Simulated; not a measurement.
## A GaAs/AlAs heterostructure: alignment and tunnelling

Aim: the band alignment of GaAs/AlAs and what a thin layer of the second crystal passes. The lead is GaAs zinc blende(111) and the layer set into it AlAs zinc blende(111), on a common net of side 4.066 Å (+0.0 % and +0.4 % against typed lattice constants near PBE's). Layer spacings come from each crystal relaxed along the normal on that net, and the joins take bond lengths estimated from both crystals. The first steps treat the bulk crystals alone. A measured valence offset exists (0.57 eV, GaAs higher) and is compared at the end.

Method: PBE DFT, plane waves, PAW files, in the first sound run; inputs show where later runs differ.

Report form: the programs' logs are mostly left out.

## 1. Set-up

Symmetry: F-43m, No. 216, cubic system. The conventional cell has a = 5.750 Å, b = 5.750 Å, c = 5.750 Å, α = 90.00°, β = 90.00°, γ = 90.00°. Nearest to Ga lie 4 As at 2.49 Å. Nearest to As lie 4 Ga at 2.49 Å. Farther neighbours are not listed.

## 2. Relaxing along the normal, strain 0, crystal GaAs zinc blende(111)

The crystal is held to the common net and relaxed along the normal.

The input, input.yaml:

```yaml
crystal:
  lattice:
    - [4.066, 0.0, 0.0]
    - [-2.033, 3.5212592918, 0.0]
    - [0.0, 0.0, 9.9590589381]
  atoms:
    - { symbol: Ga, position: [0.0, 0.0, 0.0] }
    - { symbol: As, position: [0.0, 0.0, 0.25] }
    - { symbol: Ga, position: [0.3333333333, 0.6666666667, 0.3333333333] }
    - { symbol: As, position: [0.3333333333, 0.6666666667, 0.5833333333] }
    - { symbol: Ga, position: [0.6666666667, 0.3333333333, 0.6666666667] }
    - { symbol: As, position: [0.6666666667, 0.3333333333, 0.9166666667] }
kpoints:
  mp_grid: { grid: [6, 6, 4] }
scf:
  occupations: { method: fixed }
  max_iter: 120
hamiltonian:
  xc: pbe
output: {}
relax:
  f_tol: 0.01
  max_steps: 40
  cell: { fix: [a, b, angles] }
```

The run is started by

```sh
$ dft run input.yaml --threads 4 --pin off --max-ram 16384MiB --backend cpu --events-out ev --progress --plain --runs-dir out
```

Wall time 7.2 s (4 threads of Arm Neoverse V2, shared host); peak memory 0.52 GiB; 28 s of CPU time.

The steps of the relaxation:

| step | energy less that of the first step (eV) | largest force component (eV/Å) | pressure (GPa) | volume (Å³) |
| --- | --- | --- | --- | --- |
| 1 | 0.0000 | 0.0062 | -0.17 | 142.59 |
| 2 | -0.0003 | 0.0081 | -0.01 | 142.22 |
| 3* | -0.0003 | 0.0081 | -0.01 | 142.22 |

Relaxation steps marked * repeat the geometry before them on a plane-wave basis chosen anew for their cell, so energy and pressure can jump there.

The run keeps the 18 symmetry operations that it works with, so distortions that break them were not tested.

| cell as run | before | after | change |
| --- | --- | --- | --- |
| a (Å) | 4.066 | 4.066 | +0.0 % |
| b (Å) | 4.066 | 4.066 | +0.0 % |
| c (Å) | 9.959 | 9.934 | -0.3 % |
| volume (Å³/atom) | 23.76 | 23.70 | -0.3 % |

Final coordinates:

```cif
data_structure
_symmetry_space_group_name_H-M 'P 1'
_symmetry_Int_Tables_number 1
_cell_length_a 4.0660
_cell_length_b 4.0660
_cell_length_c 9.9336
_cell_angle_alpha 90.000
_cell_angle_beta 90.000
_cell_angle_gamma 120.000
_cell_volume 142.22
loop_
_atom_site_label
_atom_site_type_symbol
_atom_site_fract_x
_atom_site_fract_y
_atom_site_fract_z
_atom_site_occupancy
Ga1 Ga 0.00000 0.00000 0.99981 1
As2 As 0.00000 0.00000 0.25019 1
Ga3 Ga 0.33333 0.66667 0.33314 1
As4 As 0.33333 0.66667 0.58353 1
Ga5 Ga 0.66667 0.33333 0.66647 1
As6 As 0.66667 0.33333 0.91686 1
```

Numbers from this step:

```yaml
free_energy: -25919.5452 eV
fermi_energy: 7.563 eV
pressure: -0.01027 GPa
```

The cell shrank by 0.3 % in volume.

## 3. Band edges, strain 0, crystal GaAs zinc blende(111)

The band edges of this cell are searched, off the mesh as well.

The input, input.yaml:

```yaml
crystal:
  lattice:
    - [4.066, 0.0, 0.0]
    - [-2.033, 3.5212592918, 0.0]
    - [0.0, 0.0, 9.9336076777]
  atoms:
    - { symbol: Ga, position: [0.0, 0.0, -0.0001925643] }
    - { symbol: As, position: [0.0, 0.0, 0.2501925643] }
    - { symbol: Ga, position: [0.3333333333, 0.6666666667, 0.333140769] }
    - { symbol: As, position: [0.3333333333, 0.6666666667, 0.5835258976] }
    - { symbol: Ga, position: [0.6666666667, 0.3333333333, 0.6664741024] }
    - { symbol: As, position: [0.6666666667, 0.3333333333, 0.916859231] }
kpoints:
  mp_grid: { grid: [8, 8, 4] }
  band_path: { path: [VBM, CBM], npoints: 24 }
scf:
  occupations: { method: fixed }
  max_iter: 120
hamiltonian:
  xc: pbe
output:
  eigenvalues: true
checkpoint:
  write: GaAs.run
  compress: false
  write_wavefunctions: false
```

The job ended after 16 s (4 threads; peak memory 0.53 GiB).

Numbers from this step:

| Item | Value |
| --- | --- |
| free energy | -25919.5745 eV |
| Fermi energy | 7.561 eV |
| gap on the k-mesh | 0.1445 eV |
| gap on path | 0.1445 eV, by band count; negative where bands overlap |
| edge places on path | 0, 0.002323 1/A along the path |

The electronic bands at the labelled points (eV, zero at the Fermi level (highest filled level under fixed occupations); v1 is the highest filled band, c1 the lowest empty one):

| point | v4 | v3 | v2 | v1 | c1 | c2 | c3 | c4 |
| --- | --- | --- | --- | --- | --- | --- | --- | --- |
| VBM | -0.89 | -0.03 | -0.03 | 0.00 | 0.15 | 1.04 | 1.04 | 3.70 |
| halfway | -0.89 | -0.03 | -0.03 | 0.00 | 0.14 | 1.04 | 1.04 | 3.70 |
| CBM | -0.89 | -0.03 | -0.03 | 0.00 | 0.14 | 1.04 | 1.04 | 3.70 |

The searched edges give 0.145 eV, as on the mesh.

## 4. Relaxing along the normal, strain 0.0035, crystal AlAs zinc blende(111)

System of this step: AlAs. It takes space group R3m (No. 160, trigonal). The conventional cell has a = 4.066 Å, b = 4.066 Å, c = 9.900 Å, α = 90.00°, β = 90.00°, γ = 120.00°. Al has 4 As at 2.48 to 2.49 Å nearest. Nearest to As lie 4 Al at 2.48 to 2.49 Å. Farther neighbours are not listed.

The input, input.yaml:

```yaml
crystal:
  lattice:
    - [4.066, 0.0, 0.0]
    - [-2.033, 3.5212592918, 0.0]
    - [0.0, 0.0, 9.9001692106]
  atoms:
    - { symbol: Al, position: [0.0, 0.0, 0.0] }
    - { symbol: As, position: [0.0, 0.0, 0.25] }
    - { symbol: Al, position: [0.3333333333, 0.6666666667, 0.3333333333] }
    - { symbol: As, position: [0.3333333333, 0.6666666667, 0.5833333333] }
    - { symbol: Al, position: [0.6666666667, 0.3333333333, 0.6666666667] }
    - { symbol: As, position: [0.6666666667, 0.3333333333, 0.9166666667] }
kpoints:
  mp_grid: { grid: [6, 6, 4] }
scf:
  occupations: { method: fixed }
  max_iter: 120
hamiltonian:
  xc: pbe
output: {}
relax:
  f_tol: 0.01
  max_steps: 40
  cell: { fix: [a, b, angles] }
```

Run time: 5.8 s. Hardware: 4 threads; peak memory 0.45 GiB; 22 s of CPU time.

Little changed from the start: no atom moved by 0.005 Å and no cell edge by 0.1 %.

This step gave:

| Item | Value |
| --- | --- |
| free energy | -16183.8290 eV |
| Fermi energy | 5.961 eV |
| pressure | -0.3460 GPa |

## 5. The bulk crystal and its band edges, strain 0.0035, crystal AlAs zinc blende(111)

The band edges of the next crystal.

The input, input.yaml:

```yaml
crystal:
  lattice:
    - [4.066, 0.0, 0.0]
    - [-2.033, 3.5212592918, 0.0]
    - [0.0, 0.0, 9.8992927281]
  atoms:
    - { symbol: Al, position: [0.0, 0.0, -0.0002995947] }
    - { symbol: As, position: [0.0, 0.0, 0.2502995947] }
    - { symbol: Al, position: [0.3333333333, 0.6666666667, 0.3330337386] }
    - { symbol: As, position: [0.3333333333, 0.6666666667, 0.5836329281] }
    - { symbol: Al, position: [0.6666666667, 0.3333333333, 0.6663670719] }
    - { symbol: As, position: [0.6666666667, 0.3333333333, 0.9169662614] }
kpoints:
  mp_grid: { grid: [8, 8, 4] }
  band_path: { path: [VBM, CBM], npoints: 24 }
scf:
  occupations: { method: fixed }
  max_iter: 120
hamiltonian:
  xc: pbe
output:
  eigenvalues: true
checkpoint:
  write: AlAs.run
  compress: false
  write_wavefunctions: false
```

Wall time 12 s (4 threads); peak memory 0.45 GiB; 46 s of CPU time.

Numbers from this step:

```
free energy         : -16183.8439 eV
Fermi energy        : 5.959 eV
gap on the k-mesh   : 1.480 eV
gap on path         : 1.480 eV, by band count; negative where bands overlap
edge places on path : 0, 0.8922 1/A along the path
```

Electronic bands along the path, in eV, zero at the Fermi level (highest filled level under fixed occupations); v1 is the highest filled band, c1 the lowest empty one:

| point | v4 | v3 | v2 | v1 | c1 | c2 | c3 | c4 |
| --- | --- | --- | --- | --- | --- | --- | --- | --- |
| VBM | -0.69 | -0.05 | -0.05 | 0.00 | 1.70 | 2.14 | 2.14 | 4.18 |
| halfway | -1.63 | -0.91 | -0.73 | -0.61 | 2.48 | 2.95 | 3.27 | 4.03 |
| CBM | -2.05 | -2.05 | -1.25 | -1.25 | 1.48 | 2.27 | 2.86 | 2.86 |

The searched edges give 1.48 eV, as on the mesh.

## 6. Transmission through the layer, stack GaAs 12 / AlAs 2, barrier thickness 3.3 Å

This step: PBE DFT, plane waves, PAW files; ballistic transmission by layer matching, the first crystal as both leads.

System of this step: GaAs (12) / AlAs (2). The cell holds 14 atoms: 7 As, 6 Ga and 1 Al. Its edges and angles: a = 4.066 Å, b = 4.066 Å, c = 23.286 Å, α = 95.0°, β = 85.0°, γ = 120.0°. Regions: 0: GaAs, 12 atoms (6 As and 6 Ga); 1: AlAs, 2 atoms (1 As and 1 Al). The structure's axis is c.

The layer is set into the first crystal, whose middle serves as both leads. T(E) is solved over a window about the lead's gap, at the wavevectors (0, 0).

The input, input.yaml:

```yaml
crystal:
  lattice:
    - [4.066, 0.0, 0.0]
    - [-2.033, 3.5212592918, 0.0]
    - [2.033, -1.1737530973, 23.1669795981]
  atoms:
    - { symbol: As, position: [0.0, 0.0, 0.0] }
    - { symbol: Ga, position: [0.3214777392, 0.6785222608, 0.0355667825] }
    - { symbol: As, position: [0.2856907746, 0.7143092254, 0.1429276762] }
    - { symbol: Ga, position: [0.6071685138, 0.3928314862, 0.1784944587] }
    - { symbol: As, position: [0.5713815492, 0.4286184508, 0.2858553525] }
    - { symbol: Ga, position: [-0.1071407116, 0.1071407116, 0.3214221349] }
    - { symbol: As, position: [-0.1429276762, 0.1429276762, 0.4287830287] }
    - { symbol: Ga, position: [0.178550063, 0.821449937, 0.4643498111] }
    - { symbol: As, position: [0.1427630984, 0.8572369016, 0.5717107049] }
    - { symbol: Ga, position: [0.4642408375, 0.5357591625, 0.6072774874] }
    - { symbol: As, position: [0.4284538729, 0.5715461271, 0.7146383812] }
    - { symbol: Ga, position: [-0.2500683879, 0.2500683879, 0.7502051636] }
    - { symbol: As, position: [-0.2858807269, 0.2858807269, 0.8576421808] }
    - { symbol: Al, position: [0.0356684561, 0.9643315439, 0.8929946317] }
kpoints:
  mp_grid: { grid: [8, 8, 1] }
scf:
  occupations: { method: fermi_dirac, width: 0.02585 }
  max_iter: 120
hamiltonian:
  xc: pbe
output:
  eigenvalues: true
  transmission:
    leads: [[5, 7]]
    kpoints: [[0.0, 0.0]]
    e_range: [-1.57, 2.03]
    de: 0.04
  write_potential: true
  write_density: true
  volumetric_format: npy
```

Wall time 25 s (4 threads); peak memory 1.3 GiB.

This step gave:

| Property | Result |
| --- | --- |
| free energy | -57233.7464 eV |
| Fermi energy | 7.494 eV |
| potential step in the lower lead | 2.3 meV |
| slowest decay in the lead, at its filling level | 0.0088 Å⁻¹ |

One spin. Table of transmission, mean over the listed wavevectors by energy, zero at the Fermi level:

energy (eV), transmission, mean over the listed wavevectors and a bar:
```
   -1.410       0.94 ###########
   -1.210       0.94 ###########
   -1.010       2.43 #############################
   -0.890       2.48 ##############################
   -0.810       2.47 ##############################
   -0.610       2.37 #############################
   -0.410       2.14 ##########################
   -0.210       1.56 ###################
   -0.010       0.00 
    0.190       0.93 ###########
    0.390       0.94 ###########
    0.590       0.96 ############
    0.790       1.02 ############
    0.990       1.08 #############
    1.190       1.04 #############
    1.390       0.00 
    1.590       0.00 
    1.790       0.00 
    1.990       0.00
```

Lower lead, k parallel (0, 0); values up to 1.5 1/Å, a degenerate pair printed once or twice; energies at which all values exceed this have no row. Table of Im kz of the slowest decaying states by energy, zero at the Fermi level:

| energy (eV) | decay 1 (Å⁻¹) | decay 2 (Å⁻¹) | decay 3 (Å⁻¹) | decay 4 (Å⁻¹) |
| --- | --- | --- | --- | --- |
| -1.490 | 0.365 | 0.365 | 0.983 | 1.17 |
| -1.410 | 0.312 | 0.963 | 1.17 | 1.34 |
| -1.290 | 0.205 | 0.205 | 0.933 | 1.16 |
| -1.210 | 0.0657 | 0.0657 | 0.913 | 1.15 |
| -1.090 | 0.882 | 1.14 | 1.32 | - |
| -1.010 | 0.862 | 1.14 | 1.32 | - |
| -0.890 | 0.830 | 1.13 | 1.31 | - |
| -0.810 | 0.809 | 1.12 | 1.31 | - |
| -0.690 | 0.776 | 1.11 | 1.30 | - |
| -0.610 | 0.753 | 1.10 | 1.30 | - |
| -0.490 | 0.718 | 1.09 | 1.29 | - |
| -0.410 | 0.694 | 1.09 | 1.09 | 1.28 |
| -0.290 | 0.657 | 1.08 | 1.28 | - |
| -0.210 | 0.631 | 1.07 | 1.27 | - |
| -0.090 | 0.00502 | 0.0903 | 0.0904 | 0.590 |
| -0.010 | 0.00878 | 0.156 | 0.561 | 1.05 |
| 0.110 | 0.214 | 0.514 | 1.04 | 1.25 |
| 0.190 | 0.242 | 0.480 | 1.04 | 1.24 |
| 0.310 | 0.274 | 0.425 | 1.03 | 1.24 |
| 0.390 | 0.291 | 0.383 | 1.02 | 1.23 |
| 0.510 | 0.309 | 0.313 | 0.313 | 1.01 |
| 0.590 | 0.246 | 0.324 | 0.999 | 1.22 |
| 0.710 | 0.0846 | 0.339 | 0.339 | 0.987 |
| 0.790 | 0.347 | 0.979 | 1.20 | - |
| 0.910 | 0.357 | 0.967 | 0.967 | 1.19 |
| 0.990 | 0.362 | 0.959 | 0.959 | 1.18 |
| 1.110 | 0.368 | 0.946 | 1.18 | - |
| 1.190 | 0.371 | 0.938 | 1.17 | - |
| 1.310 | 0.0268 | 0.375 | 0.925 | 1.16 |
| 1.390 | 0.0932 | 0.376 | 0.916 | 1.15 |
| 1.510 | 0.137 | 0.377 | 0.377 | 0.903 |
| 1.590 | 0.156 | 0.377 | 0.893 | 1.14 |
| 1.710 | 0.178 | 0.375 | 0.879 | 1.13 |
| 1.790 | 0.189 | 0.373 | 0.870 | 1.12 |
| 1.910 | 0.202 | 0.369 | 0.855 | 1.11 |
| 1.990 | 0.208 | 0.366 | 0.845 | 0.845 |

Lower lead, k parallel (0, 0). Re kz of states that move upwards against energy, zero at the Fermi level:

| energy (eV) | channel 1 (Å⁻¹) | channel 2 (Å⁻¹) | channel 3 (Å⁻¹) |
| --- | --- | --- | --- |
| -1.57 | -0.179 | - | - |
| -1.45 | -0.165 | - | - |
| -1.33 | -0.152 | - | - |
| -1.21 | -0.138 | - | - |
| -1.09 | -0.717 | -0.717 | -0.125 |
| -0.93 | -0.582 | -0.582 | -0.107 |
| -0.81 | -0.503 | -0.503 | -0.0929 |
| -0.69 | -0.433 | -0.433 | -0.0790 |
| -0.57 | -0.365 | -0.365 | -0.0649 |
| -0.45 | -0.298 | -0.298 | -0.0506 |
| -0.33 | -0.227 | -0.227 | -0.0359 |
| -0.21 | -0.139 | -0.139 | -0.0205 |
| -0.09 | - | - | - |
| -0.01 | - | - | - |
| 0.03 | - | - | - |
| 0.15 | 0.0213 | - | - |
| 0.31 | 0.0438 | - | - |
| 0.43 | 0.0610 | - | - |
| 0.55 | 0.0790 | - | - |
| 0.67 | 0.0981 | - | - |
| 0.79 | -0.777 | 0.119 | - |
| 0.91 | -0.654 | 0.142 | - |
| 1.03 | -0.562 | 0.168 | - |
| 1.15 | -0.479 | 0.202 | - |
| 1.27 | -0.381 | 0.259 | - |
| 1.39 | - | - | - |
| 1.55 | - | - | - |
| 1.67 | - | - | - |
| 1.79 | - | - | - |
| 1.91 | - | - | - |
| 2.03 | - | - | - |

At the listed wavevectors the lead's channels close after -0.13 eV and open again at +0.07 eV (grid energies). At +0.27 eV, 0.2 eV over the upper of these grid energies, the mean transmission is 0.93, and at -0.33 eV it is 2.0. In the worse lead the potential repeats within 2.3 meV, which the program lets pass.

(Part 1 of 3 ends here.)

[Logs are printed without paths, hosts, clocks, repeated set-up lines and the standing remarks that a program may print on its own settings, such as how far it seeks lower states.]

[Hosts, paths, dates, database ids (printed as entryN), source tags and the programs' standing remarks are cut or masked in the printed files.]
